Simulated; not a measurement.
# Stack of 1T-CrSe2 under Hf2CF2 MXene, upper layer turned by 180° in a perpendicular field, part 2 of 4

Aim: how the stack of 1T-CrSe2 under Hf2CF2 MXene, upper layer turned by 180° screens a field along its normal, and what the field does to its bands. A positive field points along +c.

Plane-wave DFT, PBE+U-D3(BJ), built-in PAW.

So far. Step 2 (Relaxation): The lattice constant a goes from 3.249 to 3.308 Å.

## (3) Single point, field 0

A sawtooth potential applies the field, turning back in the middle of the vacuum. With the dipole correction the typed value is the field outside the slab. The induced dipole is small, so the SCF threshold is tight.

The cell differs from the one that the last finished run ended in (c 52.559 → 29.030 Å).

Contents of input.yaml:

```yaml
crystal:
  lattice:
    - [3.3084838182, 0.0, 0.0]
    - [-1.6542419091, 2.8652310345, 0.0]
    - [0.0, 0.0, 29.030215019]
  atoms:
    - { symbol: Se, position: [0.6666666667, 0.3333333333, 0.3100218167], spin: -0.26 }
    - { symbol: Cr, position: [0.0, 0.0, 0.3669509529], spin: 3.09 }
    - { symbol: Se, position: [0.3333333333, 0.6666666667, 0.4234314725], spin: -0.26 }
    - { symbol: F, position: [0.0, 0.0, 0.5183183071] }
    - { symbol: Hf, position: [0.6666666667, 0.3333333333, 0.5615930126] }
    - { symbol: C, position: [0.3333333333, 0.6666666667, 0.6029721984] }
    - { symbol: Hf, position: [0.0, 0.0, 0.6439514962] }
    - { symbol: F, position: [0.6666666667, 0.3333333333, 0.6899781833] }
magnetization:
  spin_polarized: true
kpoints:
  mp_grid: { grid: [18, 18, 1] }
  band_path:
    path: [[0, 0, 0], [0.5, 0, 0], [0.33333333, 0.33333333, 0], [0, 0, 0]]
    npoints: 16
hamiltonian:
  xc: pbe
  dispersion: d3bj
  hubbard: { sites: [{ species: Cr, l: d, u_eff: 4.0 }] }
scf:
  occupations: { method: fermi_dirac, width: 0.02585 }
  convergence: { dr2_threshold: 1.0e-10 }
efield:
  axis: 3
  dipole_correction: true
  ramp_position: 0.97
  ramp_width: 0.06
  amplitude: 0
output:
  dos: { projected: true, e_range: [-6, 5] }
  bader: true
  write_potential: true
  write_density: true
  volumetric_format: npy
  elf: true
```

Run with:

```sh
$ dft run input.yaml --threads 4 --pin off --max-ram 12288MiB --backend cpu --events-out ev --progress --plain --runs-dir out
```

Numbers of over 12 decimals in the logs are rounded to 6 here.

The log of the run:

```text
[...]
Crystal: 8 atoms, lattice volume = 275.194 Å³
Basis set: ecut = 420 eV, 5485 PW (Γ)
Bands: 72, of which v1, the nominal top of the filled ones, is band 58 counted from 1 (57 counted from 0)
Symmetry: 6 space group operations
k-points: 37 of 324 (time reversal used)
[...]
Starting moments: Σ|m| = 3.61 μB on 3 of 8 sites
[...]
SCF iter   1: F=—  HF=-47638.281757 eV  |F-HF|=—  |Δ(HF+E_count)|=         —  Δρ=8.14e-2 (↑8.14e-2 ↓3.76e-2)  dr2=1.04e2  dr2_m=2.81e0  M=1.158 μB ∫|m|=2.699 μB  β_m=0.30  ethr=3.10e-3  p=0.000 e·Å  D=3.80e-7 V/Å  ΔV_dip=-0.00 eV  dr2_dipole=1.85e1  V_vac-E_F(+/−)=5.75/5.75 eV  ⟨swp⟩=7.9  Hψ=21174  notcnv=0  defer=25
efield: sawtooth ramp at fractional position 0.9700 (set: `efield.ramp_position`, or a place that a band, a saddle search or an elastic batch's reference lends), width 0.0600; the density the first Hamiltonian is built on has a dipole p = 0.000 e·Å; the dipole correction subtracts the counter field D = 3.80e-7 V/Å, which shifts the + side's vacuum level by -0.00 eV against the − side's; the planar-averaged density in the ramp window peaks in size at 9.4e-6 e/Å³
[...]
SCF iter   2: F=—  HF=-47633.998608 eV  |F-HF|=—  |Δ(HF+E_count)|=    4.28e0  Δρ=3.99e-2 (↑3.99e-2 ↓2.14e-2)  dr2=1.42e1  dr2_m=8.00e-1  M=2.764 μB ∫|m|=4.220 μB  β_m=1.00  ethr=3.10e-3  p=0.000 e·Å  D=4.39e-7 V/Å  ΔV_dip=-0.00 eV  dr2_dipole=4.91e-1  V_vac-E_F(+/−)=6.63/6.63 eV  ⟨swp⟩=3.9  Hψ=12332  notcnv=0  defer=381  κ⁻¹=1.0e0(r=1)
[...]
SCF iter  10: F=—  HF=-47632.186138 eV  |F-HF|=—  |Δ(HF+E_count)|=   7.50e-2  Δρ=2.25e-3 (↑2.25e-3 ↓1.77e-3)  dr2=1.98e0  dr2_m=4.81e-4  M=2.756 μB ∫|m|=4.254 μB  β_m=1.20  ethr=1.93e-5  p=0.063 e·Å  D=4.12e-2 V/Å  ΔV_dip=-1.19 eV  dr2_dipole=1.11e0  V_vac-E_F(+/−)=4.09/5.28 eV  ⟨swp⟩=4.3  Hψ=9223  notcnv=0  defer=525  κ⁻¹=1.0e0(r=1)
density mixer auto → broyden: no gap read (density of states about μ 0.49 of a free-electron gas's, 74 screened modes)
SCF iter  11: F=—  HF=-47632.118198 eV  |F-HF|=—  |Δ(HF+E_count)|=   6.79e-2  Δρ=1.28e-3 (↑1.28e-3 ↓4.52e-4)  dr2=2.89e-2  dr2_m=7.78e-4  M=2.675 μB ∫|m|=4.273 μB  β_m=1.20  ethr=1.93e-5  p=0.107 e·Å  D=7.01e-2 V/Å  ΔV_dip=-2.03 eV  dr2_dipole=2.87e-3  V_vac-E_F(+/−)=3.63/5.67 eV  ⟨swp⟩=3.1  Hψ=8122  notcnv=0  defer=522  κ⁻¹=3.6e-3(r=2)
[...]
SCF iter  26: F=-47632.124461 eV  HF=-47632.124461 eV  |F-HF|=4.37e-11  |Δ(HF+E_count)|=  8.00e-11  Δρ=6.91e-8 (↑6.91e-8 ↓5.75e-8)  dr2=3.65e-11  dr2_m=3.64e-13  M=2.694 μB ∫|m|=4.205 μB  ethr=1.00e-12  p=0.110 e·Å  D=7.24e-2 V/Å  ΔV_dip=-2.10 eV  dr2_dipole=8.64e-13  V_vac-E_F(+/−)=3.60/5.70 eV  ⟨swp⟩=13.5  Hψ=22716  notcnv=0
[...]
SCF 1 converged in 26 iterations: F = -47632.124461 eV  dr2 = 3.65e-11
[...]
this state was not tested for a lower state beside it, because the mixer in use, unlike msr1, does not test its closes by its own steps (another_mixer; see scf.mixing.algorithm and scf.lower_state_search)
NSCF: frozen V_eff on 49 k-points
efield: sawtooth ramp at fractional position 0.9700 (kept from the solve that this one continues, or follows in the run), width 0.0600; the density the first Hamiltonian is built on has a dipole p = 0.110 e·Å; the dipole correction subtracts the counter field D = 7.24e-2 V/Å, which shifts the + side's vacuum level by -2.10 eV against the − side's; the planar-averaged density in the ramp window peaks in size at 9.5e-6 e/Å³
SCF converged after 26 iterations
Magnetization: 2.6944 μB (59.3472 up, 56.6528 down)
Absolute magnetization: 4.1715 μB (∫|ρ↑−ρ↓|, with the PAW one-centre terms)
[...]
Per-site moments (μB) at R_I (Å): [(-0.262918, 1.041919), (3.082129, 1.038412), (-0.259696, 1.038412), (-0.000971358, 0.943076), (0.000300414, 0.930796), (-2.4982474077716027e-5, 0.928256), (5.925984324387907e-5, 0.928256), (1.9178356200642035e-6, 0.961578)]
Free energy (F): -47632.124461 eV
[...]
Internal energy: -47632.121595 eV  (E = F + TS)
E sigma→0 (E₀):  -47632.123028 eV
Entropy (-TS):   -0.002866 eV (-0.358 meV/atom)
Fermi energy:    3.784735 eV
Dipole field:    D = 0.072360 V/Å  (p = 0.110046 e·Å, saw-weighted, corrected)
Work function:   Φ+ = 3.6021 eV   Φ− = 5.7027 eV
Levels:          The Fermi level and band energies are counted from a zero that moves with the ramp; work functions are not
[...]
--- Band table (eV; the first three rows and the last of 74) ---
  k-point 0 ↑: bands = [... 54 lower, 2.0214, 2.0214, 2.1002, 3.9529, 3.9529, 4.5461, 5.1874, 5.5228, ... 10 higher]
  k-point 1 ↑: bands = [... 54 lower, 1.7765, 1.9926, 2.3624, 3.8234, 4.0247, 4.5737, 5.2582, 5.2692, ... 10 higher]
  k-point 2 ↑: bands = [... 54 lower, 1.5788, 1.9129, 2.6328, 3.5146, 4.2345, 4.6338, 4.6725, 5.3653, ... 10 higher]
  k-point 36 ↓: bands = [... 54 lower, 1.9129, 2.0881, 4.2524, 4.9126, 5.0325, 6.8487, 7.1654, 7.3782, ... 10 higher]
Occupation matrices written to <dir>
--- Bader charges: 8 sites ---
  site symbol  charge [e]  shift [e]    m [muB]
     0     Se     -0.5431     0.0006    -0.3059
     1     Cr      1.0851     0.0013     3.2958
     2     Se     -0.5997     0.0007    -0.2957
     3      F     -0.8111     0.0004    -0.0009
     4     Hf      1.9792     0.0017     0.0009
     5      C     -2.2276     0.0028     0.0001
     6     Hf      1.9233     0.0016     0.0001
     7      F     -0.8062     0.0002     0.0000
  estimated error of the sums over rays = 7.6e-4 e
```

The job ended after 91 s (4 threads of Intel Xeon Platinum 8488C (Sapphire Rapids), shared host; peak memory 2.1 GiB; 5.9 min of CPU time).

Numbers from this step:

```yaml
energy_at_zero_smearing: -47632.1230 eV
total_moment: 2.694 μB
site_moments: -0.2629, 3.082, -0.2597, -9.71e-4, 3.00e-4, -2.50e-5, 5.93e-5, 1.92e-6 μB
work_function_upper_face: 3.602 eV
work_function_lower_face: 5.703 eV
dipole_along_the_normal: 0.1100 e·Å
step_between_the_vacuum_levels: -2.101 eV
```

Running mean over a fixed 2.8 Å (it still follows the layers) of the planar mean; the ramp of the sawtooth is left out. Electron's electrostatic potential energy less the Fermi level against z:

z (Å), electron's electrostatic potential energy less the Fermi level (eV) and a bar from the least value:
```
      3.5        5.7 ##############################
      4.0        5.7 ##############################
      4.5        5.7 ##############################
      5.0        5.7 ##############################
      5.5        5.7 ##############################
      6.0        5.7 ##############################
      6.5        5.5 ##############################
      7.0        4.7 ############################
      7.5        3.1 #########################
      8.0        1.2 ######################
      8.5       -0.5 ###################
      9.0       -2.6 ###############
      9.5       -4.8 ###########
     10.0       -5.7 ##########
     10.5       -5.8 ##########
     11.0       -5.8 ##########
     11.5       -5.6 ##########
     12.0       -4.1 #############
     12.5       -1.9 #################
     13.0       -0.4 ###################
     13.5        0.2 ####################
     14.0       -0.3 ###################
     14.5       -1.7 #################
     15.0       -4.6 ############
     15.5       -7.5 #######
     16.0       -9.6 ###
     16.5      -10.5 #
     17.0      -11.0 #
     17.5      -11.3 
     18.0      -10.9 #
     18.5      -10.4 ##
     19.0       -9.6 ###
     19.5       -7.7 ######
     20.0       -4.9 ###########
     20.5       -1.9 #################
     21.0        0.4 #####################
     21.5        2.3 ########################
     22.0        3.4 ##########################
     22.5        3.6 ##########################
     23.0        3.6 ##########################
     23.5        3.6 ##########################
     24.0        3.6 ##########################
     24.5        3.6 ##########################
     25.0        3.6 ##########################
     25.5        3.6 ##########################
```

The density of states has structure finer than the step of the table below, so its rows give means over 0.2 eV, whole bins alone (the curve runs from -6 to 1.99 eV). Peaks (eV: height): total -4.87: 8.41, -4.26: 9.80, -3.82: 9.58, -3.74: 13.0, -3.49: 7.13, -2.39: 7.87, -1.70: 8.35; up -4.87: 4.62, -4.26: 5.19, -4.13: 4.49, -3.99: 5.19, -3.74: 5.87, -2.80: 5.00, -2.39: 6.62; down -4.87: 3.79, -4.15: 4.67, -3.82: 6.09, -3.74: 7.14, -3.52: 4.17, -2.03: 3.54, -1.70: 5.66.

The density of states by energy, zero at the Fermi level; means over each step; values in states/eV a cell:

```
energy (eV)  total     up   down
       -5.8  0.395  0.395      0
       -5.6  0.541  0.541      0
       -5.4  0.726  0.726      0
       -5.2  0.805  0.805      0
       -5.0   4.59   2.75   1.84
       -4.8   5.11   2.87   2.24
       -4.6   3.79   2.10   1.69
       -4.4   4.70   2.88   1.82
       -4.2   7.62   3.92   3.70
       -4.0   5.82   3.76   2.06
       -3.8   8.66   3.71   4.96
       -3.6   5.20   2.23   2.96
       -3.4   3.33   1.55   1.78
       -3.2   1.08  0.718  0.364
       -3.0   1.87   1.52  0.347
       -2.8   4.50   3.53  0.961
       -2.6   3.20   1.76   1.43
       -2.4   4.66   3.35   1.30
       -2.2   4.28   2.92   1.36
       -2.0   4.39   2.21   2.18
       -1.8   3.82   1.46   2.36
       -1.6   5.17   2.29   2.88
       -1.4   3.35   1.39   1.96
       -1.2   4.14   2.49   1.65
       -1.0   4.80   2.79   2.00
       -0.8   3.23   1.54   1.69
       -0.6   3.55   1.60   1.95
       -0.4   2.93   1.27   1.66
       -0.2   2.15   1.23  0.915
        0.0   1.81   1.03  0.773
        0.2   2.36   1.31   1.06
        0.4   2.14   1.19  0.948
        0.6   1.62  0.881  0.741
        0.8   1.93   1.06  0.866
        1.0   2.16   1.19  0.972
        1.2   1.69  0.946  0.739
        1.4   2.60   1.99  0.617
        1.6   2.89   2.17  0.716
        1.8   2.58   1.79  0.794
```

Projected DOS per atom over height of the atomic layer and energy from the Fermi level. Layers: Se Cr Se F Hf C Hf F from below.

Ten even steps from '0' (0.00 states/eV) to '9' (2.88 states/eV), each cell a mean:
```
11001030
11101020
00001020
00001020
10102020
10101010
21201010
21201010
43401010
43301010
43301010
36400000
34400000
25200000
01000100
21203930
34302520
33301410
12101410
01000200
01000000
00000000
```
Columns: height of the atomic layer (Å) from 9 to 20.0 (not evenly spaced); rows upwards: energy from the Fermi level (eV) from -5.96 to 1.96.

Projected DOS per atom, spin up over height of the atomic layer and energy from the Fermi level. Layers: Se Cr Se F Hf C Hf F from below.

Values in states/eV, 22 rows by 8 columns, each cell a mean:
```
0.30 0.37 0.27 0.02 0.28 0.04 0.48 0.04
0.41 0.48 0.38 0.02 0.23 0.03 0.31 0.02
0.13 0.10 0.12 0.02 0.26 0.03 0.30 0.02
0.14 0.04 0.14 0.02 0.26 0.03 0.29 0.02
0.19 0.06 0.20 0.02 0.31 0.02 0.33 0.02
0.28 0.09 0.29 0.01 0.20 0.02 0.21 0.01
0.32 0.14 0.32 0.02 0.20 0.03 0.22 0.02
0.36 0.31 0.35 0.03 0.24 0.04 0.25 0.02
0.76 0.71 0.68 0.03 0.22 0.03 0.22 0.02
0.35 0.75 0.30 0.02 0.17 0.02 0.17 0.01
0.29 0.69 0.23 0.02 0.16 0.01 0.16 0.01
0.64 1.67 0.65 0.01 0.06 0.00 0.06 0.00
0.52 1.14 0.65 0.01 0.00 0.00 0.00 0.00
0.48 1.59 0.52 0.00 0.00 0.00 0.00 0.00
0.07 0.48 0.07 0.02 0.07 0.20 0.07 0.01
0.11 0.33 0.11 0.06 0.48 1.43 0.49 0.05
0.37 1.29 0.36 0.07 0.32 0.87 0.35 0.05
0.48 0.84 0.49 0.11 0.26 0.64 0.27 0.09
0.24 0.60 0.25 0.13 0.25 0.65 0.26 0.13
0.19 0.46 0.24 0.10 0.13 0.39 0.14 0.09
0.15 0.32 0.17 0.00 0.00 0.00 0.00 0.00
0.07 0.14 0.08 0.00 0.00 0.00 0.00 0.00
```
Columns: height of the atomic layer (Å) from 9 to 20.0 (not evenly spaced); rows upwards: energy from the Fermi level (eV) from -5.96 to 1.96.

Projected DOS per atom, spin down over height of the atomic layer and energy from the Fermi level. Layers: Se Cr Se F Hf C Hf F from below.

Values in states/eV, 22 rows by 8 columns, each cell a mean:
```
0.00 0.00 0.00 0.02 0.24 0.04 0.45 0.03
0.01 0.00 0.01 0.01 0.21 0.03 0.32 0.02
0.09 0.01 0.09 0.02 0.27 0.03 0.32 0.03
0.07 0.01 0.06 0.02 0.26 0.03 0.29 0.02
0.14 0.03 0.12 0.02 0.30 0.02 0.32 0.02
0.17 0.04 0.14 0.01 0.20 0.02 0.21 0.01
0.42 0.20 0.38 0.02 0.21 0.03 0.22 0.02
0.48 0.22 0.46 0.03 0.24 0.04 0.26 0.02
0.59 0.22 0.60 0.02 0.17 0.02 0.17 0.02
0.80 0.20 0.68 0.02 0.18 0.02 0.18 0.02
0.98 0.27 0.75 0.02 0.18 0.02 0.17 0.01
0.45 0.17 0.66 0.01 0.06 0.00 0.06 0.00
0.58 0.16 0.64 0.01 0.00 0.00 0.00 0.00
0.24 0.07 0.27 0.00 0.00 0.00 0.00 0.00
0.18 0.05 0.20 0.02 0.07 0.21 0.07 0.01
0.59 0.16 0.60 0.07 0.48 1.45 0.50 0.05
0.60 0.13 0.58 0.07 0.30 0.83 0.33 0.05
0.44 0.11 0.49 0.09 0.26 0.62 0.26 0.08
0.16 0.07 0.23 0.14 0.28 0.71 0.28 0.14
0.03 0.01 0.04 0.10 0.12 0.37 0.13 0.09
0.00 0.00 0.00 0.00 0.00 0.00 0.00 0.00
0.00 0.00 0.00 0.00 0.00 0.00 0.00 0.00
```
Columns: height of the atomic layer (Å) from 9 to 20.0 (not evenly spaced); rows upwards: energy from the Fermi level (eV) from -5.96 to 1.96.

Deep bands are left out, so band numbers here count from the lowest band kept and differ from the log's. Electronic bands along the path, in eV, zero at the Fermi level; # counts the bands kept:

```
  point  up #17  up #18  up #19  up #20  down #14  down #15  down #16  down #17
      Γ    0.17    0.17    0.76    1.40      0.17      0.17      0.76      1.37
halfway   -1.16   -0.55    0.94    1.19     -1.25     -0.60      0.25      1.20
      M   -1.68   -1.30   -0.18    2.35     -1.85     -1.02     -0.41      2.55
halfway   -1.12   -1.08   -0.84    1.60     -1.87     -1.72     -1.07      1.80
      K   -1.10   -1.09    0.47    1.12     -1.87     -1.70      0.47      1.13
halfway   -0.53   -0.46   -0.06    0.07     -1.06     -0.60     -0.51     -0.06
      Γ    0.17    0.17    0.76    1.40      0.17      0.17      0.76      1.37
```

Spin density in the ca plane at fractional y = 0.333, with atoms of Se and Hf and F within 0.2 Å of it.

Ten even steps from '0' (-0.07 e/Å³) to '9' (0.21 e/Å³), each cell a mean:
```
22222222222222222210002344321112222222222222
22222222222222222111100233322222222222222222
22222222222222222113500122222222222222222222
22222222222222222112200123222222222222222222
22222222222222222110001233322122222222222222
22222222222222222211012455321112222222222222
22222222222222222222224686421011222222222222
22222222222222222222224797321011222222222222
22222222222222222211123576421112222222222222
```
Columns run along c (16.0 Å, from fractional 0.06 to 0.61 of the cell), rows up along a (3.3 Å). Atoms in or near the plane, at fractional coordinates: Se at (0.31, 0.67), Hf at (0.56, 0.67).

Valence density in the ca plane at fractional y = 0.333, with atoms of Se and Hf and F within 0.2 Å of it. It is the smooth field of the valence electrons, not physical close to the nuclei.

Ten steps, logarithmic in the rise over the least value, from '0' (0 e/Å³) to '9' (29 e/Å³), each cell a mean:
```
01223211101111000000012443111111122100000000
01367521000000000000025786311101256410000000
02599731000000000000037998411001377620000000
02488621000000000000026897311001367520000000
01245321100010000000014664211111234310000000
00122211111111100000011222111111111000000000
00001111111122110000111111122222100000000000
00000111111222110001111011122232100000000000
00011111111111100000111111111222100000000000
```
Columns run along c (16.0 Å, from fractional 0.26 to 0.82 of the cell), rows up along a (3.3 Å). Atoms in or near the plane, at fractional coordinates: Se at (0.31, 0.67), Hf at (0.56, 0.67), F at (0.69, 0.67).

ELF in the ca plane at fractional y = 0.333, with atoms of Se and Hf and F within 0.2 Å of it. It is the smooth field of the valence electrons, not physical close to the nuclei.

Ten even steps from '0' (0.00) to '9' (0.87), each cell a mean:
```
00013589988863113555431001113553244211267642
00025899866875211221110000038997223212788974
00136999723775210000000000159999413313876985
00136899844875211111000000048998323312888984
00014799988874112343320000025874234211488863
00001367887742124676651002211222454211134421
00000012344321125888862013431125763222100000
00000001122212225888872014531136773233100000
00000135666531125788762013321113664221012210
```
Columns run along c (16.0 Å, from fractional 0.20 to 0.75 of the cell), rows up along a (3.3 Å). Atoms in or near the plane, at fractional coordinates: Se at (0.31, 0.67), Hf at (0.56, 0.67), F at (0.69, 0.67).

The work function of the upper face is 3.60 eV.

## (4) Atoms held, field 0.1 V/Å

Edit input.yaml of step 3 so:

```diff
@@ -31,8 +31,6 @@
   dipole_correction: true
-  ramp_position: 0.97
-  ramp_width: 0.06
-  amplitude: 0
+  ramp_position: 0.9404
+  ramp_width: 0.0975
+  amplitude: 0.1
 output:
-  dos: { projected: true, e_range: [-6, 5] }
-  bader: true
   write_potential: true
@@ -40,2 +38 @@
   volumetric_format: npy
-  elf: true
```

The log of the run:

```text
[...]
Crystal: 8 atoms, lattice volume = 275.194 Å³
Basis set: ecut = 420 eV, 5485 PW (Γ)
Bands: 72, of which v1, the nominal top of the filled ones, is band 58 counted from 1 (57 counted from 0)
Symmetry: 6 space group operations
k-points: 37 of 324 (time reversal used)
[...]
Starting moments: Σ|m| = 3.61 μB on 3 of 8 sites
[...]
k-point 1 ↑: bands = [... 54 lower, 1.7316, 1.9520, 2.3156, 3.7960, 3.9966, 4.5482, 5.2183, 5.2934, ... 10 higher]
  k-point 2 ↑: bands = [... 54 lower, 1.5329, 1.8723, 2.5859, 3.4877, 4.2065, 4.6067, 4.6301, 5.3229, ... 10 higher]
  k-point 36 ↓: bands = [... 54 lower, 1.8734, 2.0383, 4.2273, 4.8858, 5.0056, 6.8246, 7.1363, 7.3569, ... 10 higher]
Occupation matrices written to <dir>
[key lines of the parts left out:]
SCF converged after 27 iterations
Magnetization: 2.6980 μB (59.3490 up, 56.6510 down)
Free energy (F): -47632.138653 eV
Fermi energy:    3.748853 eV
Dipole field:    D = 0.114291 V/Å  (p = 0.173815 e·Å, saw-weighted, corrected)
```

It took 79 s on 4 threads; peak memory 2.1 GiB; 5.2 min of CPU time.

The dipole is 0.174 e·Å, 0.0638 e·Å from its value without field.

## (5) Atoms held, field -0.1 V/Å

Edit input.yaml of step 4 so:

```diff
@@ -33,3 +33,3 @@
   ramp_width: 0.0975
-  amplitude: 0.1
+  amplitude: -0.1
 output:
```

The log of the run:

```text
[...]
Crystal: 8 atoms, lattice volume = 275.194 Å³
Basis set: ecut = 420 eV, 5485 PW (Γ)
Bands: 72, of which v1, the nominal top of the filled ones, is band 58 counted from 1 (57 counted from 0)
Symmetry: 6 space group operations
k-points: 37 of 324 (time reversal used)
[...]
Starting moments: Σ|m| = 3.61 μB on 3 of 8 sites
[...]
k-point 1 ↑: bands = [... 54 lower, 1.7757, 1.9874, 2.3634, 3.8044, 4.0065, 4.5526, 5.1884, 5.2582, ... 10 higher]
  k-point 2 ↑: bands = [... 54 lower, 1.5790, 1.9077, 2.6339, 3.4952, 4.2162, 4.6141, 4.6695, 5.3576, ... 10 higher]
  k-point 36 ↓: bands = [... 54 lower, 1.9064, 2.0920, 4.2311, 4.8931, 5.0130, 6.8264, 7.1481, 7.3530, ... 10 higher]
Occupation matrices written to <dir>
[key lines of the parts left out:]
SCF converged after 27 iterations
Magnetization: 2.6908 μB (59.3454 up, 56.6546 down)
Free energy (F): -47632.116643 eV
Fermi energy:    3.774643 eV
Dipole field:    D = 0.030455 V/Å  (p = 0.046317 e·Å, saw-weighted, corrected)
```

Run time: 82 s. Hardware: 4 threads; peak memory 2.1 GiB; 5.3 min of CPU time.

The dipole is 0.0463 e·Å, -0.0637 e·Å from its value without field.

[end of part 2 of 4]

[Logs are printed without paths, hosts, clocks, repeated set-up lines and the standing remarks that a program may print on its own settings, such as how far it seeks lower states.]

[Hosts, paths, dates, database ids (printed as entryN), source tags and the programs' standing remarks are cut or masked in the printed files.]

[Maps of the electrostatic potential energy from the program leave out the sawtooth potential of an applied field or a dipole correction, so their vacuum need not be flat; planar profiles and work functions include it.]
